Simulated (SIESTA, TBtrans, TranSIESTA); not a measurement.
# Green-function transport: Pt chain with one Ti atom in line (relaxed at zero bias, lead layers held), part 2 of 6

Aim: the current through Pt chain with one Ti atom in line (relaxed at zero bias, lead layers held) as the bias grows, with the potential solved under bias. The current runs along the third cell vector; the first and last atoms are layers of the leads.

SIESTA 5.4.2, TranSIESTA 5.4.2 and TBtrans 5.4.2; LDA, numerical atomic orbitals (DZP), PseudoDojo norm-conserving files converted to PSML; Green functions with half-infinite leads (the session's first sound run).

So far. Step 2 (Relaxation with the leads held): The path lists 4 of the run's 5 geometries; the energy of the last one is missing from the table. From the first geometry to the last the energy changes by -0.332 eV. Step 3 (The electrode): SIESTA lists orbital radii in bohr. The longest on the lead's atoms, 6.32 bohr, is 3.34 Å, so two such orbitals overlap up to 6.69 Å; the nearest atoms of layers two apart are 12.00 Å apart.

**4. Self-consistent junction, 0 V, case first run**

This step: LDA, numerical atomic orbitals (DZP), PseudoDojo norm-conserving files converted to PSML; open system by non-equilibrium Green functions (TranSIESTA 5.4.2).

System of this step: Pt chain with one Ti atom in line as built, then relaxed. The cell holds 13 atoms: 12 Pt and 1 Ti. Its edges and angles: a = 9.000 Å, b = 9.000 Å, c = 30.967 Å, α = 90.0°, β = 90.0°, γ = 90.0°. Regions: left electrode layer, 4 atoms (4 Pt); scattering region, 5 atoms (4 Pt and 1 Ti); right electrode layer, 4 atoms (4 Pt). Vacuum lies along a and b. The structure's axis is c.

Now the junction itself. A periodic cycle gives a start, then the density is found from Green functions with open boundaries, summed on a complex contour that starts below the deepest valence shell.

Input file DEV.fdf:

```
SystemLabel DEV
NumberOfAtoms 13
NumberOfSpecies 2
%block ChemicalSpeciesLabel
  1 78 Pt
  2 22 Ti
%endblock ChemicalSpeciesLabel
LatticeConstant 1.0 Ang
%block LatticeVectors
  9.000000 0.000000 0.000000
  0.000000 9.000000 0.000000
  0.000000 0.000000 30.966800
%endblock LatticeVectors
AtomicCoordinatesFormat Ang
%block AtomicCoordinatesAndAtomicSpecies
  4.500000 4.500000 1.200000 1
  4.500000 4.500000 3.600000 1
  4.500000 4.500000 6.000000 1
  4.500000 4.500000 8.400000 1
  4.500000 4.500000 10.782369 1
  4.500000 4.500000 13.320309 1
  4.500000 4.500000 15.483402 2
  4.500000 4.500000 17.646492 1
  4.500000 4.500000 20.184428 1
  4.500000 4.500000 22.566800 1
  4.500000 4.500000 24.966800 1
  4.500000 4.500000 27.366800 1
  4.500000 4.500000 29.766800 1
%endblock AtomicCoordinatesAndAtomicSpecies
XC.Functional LDA
XC.Authors PW92
PAO.BasisSize DZP
PAO.EnergyShift 0.01 Ry
PAO.SplitNorm 0.15
Mesh.Cutoff 300 Ry
ElectronicTemperature 300 K
Spin non-polarized
MaxSCFIterations 200
SCF.MustConverge true
SCF.DM.Tolerance 0.002
SCF.H.Tolerance 0.03 eV
TS.SCF.DM.Tolerance 0.0001
TS.SCF.H.Tolerance 2.205e-04 Ry
SCF.Mixer.Method Pulay
SCF.Mixer.Weight 0.1
SCF.Mixer.History 10
WriteMullikenPop 1
%block kgrid.MonkhorstPack
  1 0 0 0.0
  0 1 0 0.0
  0 0 5 0.0
%endblock kgrid.MonkhorstPack
%block TS.Elecs
  Left
  Right
%endblock TS.Elecs
%block TS.Elec.Left
  HS ELEC.TSHS
  DM-init bulk
  chemical-potential Left
  semi-inf-direction -A3
  electrode-position 1
  bulk true
  Eta 0.0001 eV
  Out-of-core true
  tbt.Out-of-core false
%endblock TS.Elec.Left
%block TS.Elec.Right
  HS ELEC.TSHS
  DM-init bulk
  chemical-potential Right
  semi-inf-direction +A3
  electrode-position end -1
  bulk true
  Eta 0.0001 eV
  Out-of-core true
  tbt.Out-of-core false
%endblock TS.Elec.Right
%block TS.ChemPots
  Left
  Right
%endblock TS.ChemPots
%block TS.ChemPot.Left
  mu V/2
  contour.eq
    begin
      C-Left
      T-Left
    end
%endblock TS.ChemPot.Left
%block TS.Contour.C-Left
  part circle
  from -120.0 eV + V/2 to -10 kT + V/2
  points 40
  method g-legendre
%endblock TS.Contour.C-Left
%block TS.Contour.T-Left
  part tail
  from prev to inf
  points 10
  method g-fermi
%endblock TS.Contour.T-Left
%block TS.ChemPot.Right
  mu -V/2
  contour.eq
    begin
      C-Right
      T-Right
    end
%endblock TS.ChemPot.Right
%block TS.Contour.C-Right
  part circle
  from -120.0 eV - V/2 to -10 kT - V/2
  points 40
  method g-legendre
%endblock TS.Contour.C-Right
%block TS.Contour.T-Right
  part tail
  from prev to inf
  points 10
  method g-fermi
%endblock TS.Contour.T-Right
TS.Elecs.Neglect.Principal true
TS.Contours.Eq.Pole 2.5 eV
%block TS.Contours.nEq
  neq
%endblock TS.Contours.nEq
%block TS.Contour.nEq.neq
  part line
  from -|V|/2 - 5 kT to |V|/2 + 5 kT
  delta 0.02 eV
  method mid-rule
%endblock TS.Contour.nEq.neq
SaveElectrostaticPotential true
DM.UseSaveDM true
SolutionMethod transiesta
TS.Voltage 0 eV
TS.SCF.dQ.Converge false
TS.Contours.nEq.Eta 0.005 eV
```

On the command line:

```
$ OMP_NUM_THREADS=1 mpirun -n 4 siesta DEV.fdf > main.scf0.out
```

Output:

```text
[set-up: chosen lines alone; mixer, timer, moment and ruler lines and repeats of a warning are left out throughout]
                           *  WELCOME TO SIESTA  *
reinit: Reading from file DEV.fdf
reinit: System Label: DEV
Semicore shell(s) with  8 electrons included in the valence for Pt
Semicore shell(s) with  8 electrons included in the valence for Ti
# WARNING: This information might be incomplete!
siesta: System type = chain
initatomlists: Number of atoms, orbitals, and projectors:     13   247   402
redata: Spin configuration                          = none
redata: Mesh Cutoff                                 =   300.0000 Ry
redata: Max. number of SCF Iter                     =      200
Total number of electrons:   228.000000
siesta: k-grid: Number of k-points = 3
ts: Voltage                                         =    0.0000 Volts
ts: Electronic temperature                          =  300.000000 K
ts: Solution method                                 =    BTD
ts:           >> Electrodes <<
ts: >> Left
ts:   Semi-infinite direction for electrode         = negative wrt. E3
ts:   Chemical shift                                =    0.000000 eV
ts:   Electronic temperature                        =  300.000000 K
ts:   Bulk H, S in electrode region                 =    T
ts: >> Right
ts:   Semi-infinite direction for electrode         = positive wrt. E3
ts:   Chemical shift                                =    0.000000 eV
ts:   Electronic temperature                        =  300.000000 K
ts:   Bulk H, S in electrode region                 =    T
ts:            >> Residual contour <<
ts:    Number of poles                              =   16
ts:          >> Equilibrium contour <<
 Left principal cell is perfect!
 Right principal cell is perfect!
Attempting to read DM, EDM from TSDE file... Failed...
Attempting to read DM from file... Failed...
transiesta: Initialization run using siesta
InitMesh: MESH = 96 x 96 x 324 = 2985984
InitMesh: Mesh cutoff (required, used) =   300.000   302.552 Ry
[...]
iscf     Eharris(eV)        E_KS(eV)     FreeEng(eV)     dDmax    Ef(eV) dHmax(eV)
   scf:    1   -43966.712030   -44141.705976   -44141.760076  1.802608 -1.958464 19.750138
   scf:    2   -44093.752395   -44159.758062   -44159.844824  0.662563 -2.500716 42.870462
   scf:    3   -44198.511730   -44182.000584   -44182.084358  0.212221 -2.703827 31.643167
   scf:    4   -44079.173791   -44144.582576   -44144.645494  0.797367 -3.402305 48.583955
   scf:    5   -44067.311307   -44191.199094   -44191.307756  1.002260 -5.573354 23.121578
   scf:    6   -44221.047960   -44208.210630   -44208.261246  0.104447 -5.491797 15.471794
   scf:    7   -44216.252445   -44212.504053   -44212.554615  0.038019 -5.513271 12.073371
   scf:    8   -44219.798299   -44216.752400   -44216.800061  0.084210 -5.502867  8.557355
   scf:    9   -44218.809670   -44217.928105   -44217.975068  0.048661 -5.497791  6.183470
   scf:   10   -44215.731909   -44219.254369   -44219.298648  0.176478 -5.450716  4.007425
   scf:   11   -44217.552197   -44218.483336   -44218.528436  0.034129 -5.443912  5.362332
   scf:   12   -44219.711112   -44219.922788   -44219.971093  0.094420 -5.474624  0.548459
   scf:   13   -44219.948462   -44219.937676   -44219.985811  0.004007 -5.476846  0.356524
   scf:   14   -44219.933248   -44219.947188   -44219.995831  0.017967 -5.481073  0.350908
   scf:   15   -44219.940262   -44219.949521   -44219.999256  0.007032 -5.484362  0.183256
   scf:   16   -44219.951181   -44219.951430   -44220.001026  0.002839 -5.484395  0.063897
   scf:   17   -44219.951312   -44219.951395   -44220.001099  0.000675 -5.485564  0.024633
SCF Convergence by DM+H criterion
max |DM_out - DM_in|         :     0.0006746957
max |H_out - H_in|      (eV) :     0.0246328028
SCF cycle converged after 17 iterations
[...]
*  WELCOME TO TRANSIESTA  *
[...]
transiesta: Initializing bulk DM in electrodes.
[...]
transiesta: Charge distribution, target =    228.00000
Total charge                  [Q]  :    227.95879
Device                        [D]  :     83.16205
Left                          [E1] :    71.24045
Left                 / device [C1] :     0.77816
Right                         [E2] :    71.24045
Right                / device [C2] :     0.77814
Other                         [O]  :      0.75955
Excess charge                [dQ]  : -4.12091E-02
ts-q:         D        E1        C1        E2        C2         dQ
ts-q:    83.366    71.240     0.797    71.240     0.796  0.199E+00
[...]
iscf     Eharris(eV)        E_KS(eV)     FreeEng(eV)     dDmax    Ef(eV) dHmax(eV)
ts-scf:    1   -54060.267478   -54057.134814   -54057.134814  0.077685 -5.485564  1.575457
ts-q:    82.236    71.240     0.805    71.240     0.804 -0.915E+00
ts-scf:    2   -54031.643833   -54047.124604   -54047.124604  0.185603 -5.485564  8.741865
ts-q:    83.313    71.240     0.784    71.240     0.784  0.121E+00
ts-scf:    3   -54061.054945   -54055.473319   -54055.473319  0.162213 -5.485564  1.226137
ts-q:    83.217    71.240     0.773    71.240     0.772  0.194E-02
ts-scf:    4   -54051.742178   -54053.635871   -54053.635871  0.039766 -5.485564  0.576337
ts-q:    83.207    71.240     0.772    71.240     0.772 -0.900E-02
ts-scf:    5   -54053.439309   -54053.540385   -54053.540385  0.008785 -5.485564  0.292670
ts-q:    83.182    71.240     0.774    71.240     0.774 -0.298E-01
ts-scf:    6   -54053.551912   -54053.549951   -54053.549951  0.003429 -5.485564  0.090145
ts-q:    83.133    71.240     0.777    71.240     0.777 -0.728E-01
ts-scf:    7   -54053.400465   -54053.486646   -54053.486646  0.004887 -5.485564  0.445718
ts-q:    83.150    71.240     0.776    71.240     0.775 -0.586E-01
ts-scf:    8   -54053.634159   -54053.558173   -54053.558173  0.005174 -5.485564  0.299509
ts-q:    83.190    71.240     0.775    71.240     0.775 -0.199E-01
ts-scf:    9   -54054.134134   -54053.842852   -54053.842852  0.007715 -5.485564  0.094064
ts-q:    83.189    71.240     0.773    71.240     0.773 -0.235E-01
ts-scf:   10   -54053.560364   -54053.702151   -54053.702151  0.002430 -5.485564  0.091807
ts-q:    83.182    71.240     0.774    71.240     0.774 -0.295E-01
ts-scf:   11   -54053.665449   -54053.684736   -54053.684736  0.002182 -5.485564  0.026424
ts-q:    83.180    71.240     0.774    71.240     0.774 -0.315E-01
ts-scf:   12   -54053.644505   -54053.664932   -54053.664932  0.000610 -5.485564  0.005269
ts-q:    83.181    71.240     0.774    71.240     0.774 -0.298E-01
ts-scf:   13   -54053.712071   -54053.688245   -54053.688245  0.000495 -5.485564  0.017068
ts-q:    83.180    71.240     0.774    71.240     0.774 -0.316E-01
ts-scf:   14   -54053.649418   -54053.669105   -54053.669105  0.000518 -5.485564  0.000242
ts-q:    83.180    71.240     0.774    71.240     0.774 -0.316E-01
ts-scf:   15   -54053.668934   -54053.669020   -54053.669020  0.000014 -5.485564  0.000147
SCF Convergence by DM+H criterion
max |DM_out - DM_in|         :     0.0000144835
max |H_out - H_in|      (eV) :     0.0001470547
     Q(TS) - Q(dev)          :    -0.0315783861
SCF cycle converged after 15 iterations
[...]
siesta: E_KS(eV) =           -44219.0808
[...]
Max    0.952148    constrained
[...]
Max    0.952148    constrained
[...]
transiesta: Charge distribution, target =    228.00000
Total charge                  [Q]  :    227.96842
Device                        [D]  :     83.17963
Left                          [E1] :    71.24045
Left                 / device [C1] :     0.77417
Right                         [E2] :    71.24045
Right                / device [C2] :     0.77417
Other                         [O]  :      0.75955
Excess charge                [dQ]  : -3.15784E-02
[...]
siesta: Final energy (eV):
siesta:  Band Struct. =   -7842.284773
siesta:       Kinetic =   12863.685329
siesta:       Hartree =   32241.158597
siesta:         Edftu =       0.000000
siesta:       Eso     =       0.000000
siesta:    Ext. field =       0.000000
siesta:         Exch. =   -7280.141793
siesta:         Corr. =    -642.253766
siesta:     Bulk bias =       0.000000
siesta:   Exch.-corr. =   -7922.395559
siesta:  Ion-electron =  -79397.612403
siesta:       Ion-ion =   -2003.916753
siesta:       Ekinion =       0.000000
siesta: D3 dispersion =       0.000000
siesta:         Total =  -44219.080789
ts:         E-dN  =       0.000000
ts:     Band Stru =   -2887.689458
ts:       Kinetic =    4730.288920
ts:      Ion-elec =  -81098.804226
ts:         Total =  -54053.669020
siesta:         Fermi =      -5.485564
siesta: Atomic forces (eV/Ang):
siesta:      1    0.000000    0.000000   -0.000259
siesta:      2   -0.000000    0.000000   -0.002474
siesta:      3    0.000000   -0.000000    0.089730
siesta:      4   -0.000000   -0.000000    0.378445
siesta:      5    0.000000    0.000000   -0.952148
siesta:      6   -0.000000   -0.000000   -0.027505
siesta:      7    0.000000    0.000000   -0.000043
siesta:      8    0.000000    0.000000    0.027533
siesta:      9   -0.000000    0.000000    0.951888
siesta:     10    0.000000    0.000000   -0.378178
siesta:     11   -0.000000   -0.000000   -0.089713
siesta:     12    0.000000    0.000000    0.002471
siesta:     13   -0.000000   -0.000000    0.000256
siesta: ----------------------------------------
siesta:    Tot    0.000000    0.000000    0.000004
[...]
WARNING: BASIS_ENTHALPY and BASIS_HARRIS_ENTHALPY files are deprecated. They will be removed in future releases.
[...]
Mulliken Atomic Populations:
Atom #   charge [q] valence [e]  Species
     1    -0.000000   18.000000  Pt
     2    -0.000000   18.000000  Pt
     3    -0.000461   18.000461  Pt
     4    -0.006847   18.006847  Pt
     5    -0.073719   18.073719  Pt
     6     0.182432   17.817568  Pt
     7    -0.171233   12.171233  Ti
     8     0.182434   17.817566  Pt
     9    -0.073718   18.073718  Pt
    10    -0.006848   18.006848  Pt
    11    -0.000461   18.000461  Pt
    12     0.000000   18.000000  Pt
    13     0.000000   18.000000  Pt
--------------------
 Total     0.031578
[...]
dhscf: Vacuum level (max, mean) =    0.152697   -0.079116 eV
[...]
Job completed
Job completed
```

Run time: 14 s. Hardware: 4 MPI ranks of Arm Neoverse V2, shared host; peak memory 1 GiB.

This step gave:

```yaml
orbitals: 247
excess_charge_of_the_open_region: -0.0316 e
```

The open region is not held to a fixed charge; it ends 0.032 electron under neutrality, which can shift levels.

(Continued in part 3 of 6.)

[Logs are printed without paths, hosts, clocks, repeated set-up lines and the standing remarks that a program may print on its own settings, such as how far it seeks lower states.]

[Hosts, paths, dates, database ids (printed as entryN), source tags and the programs' standing remarks are cut or masked in the printed files.]

[The hand estimate by Mott's formula is printed only where it lies within 25 % of the full integral.]
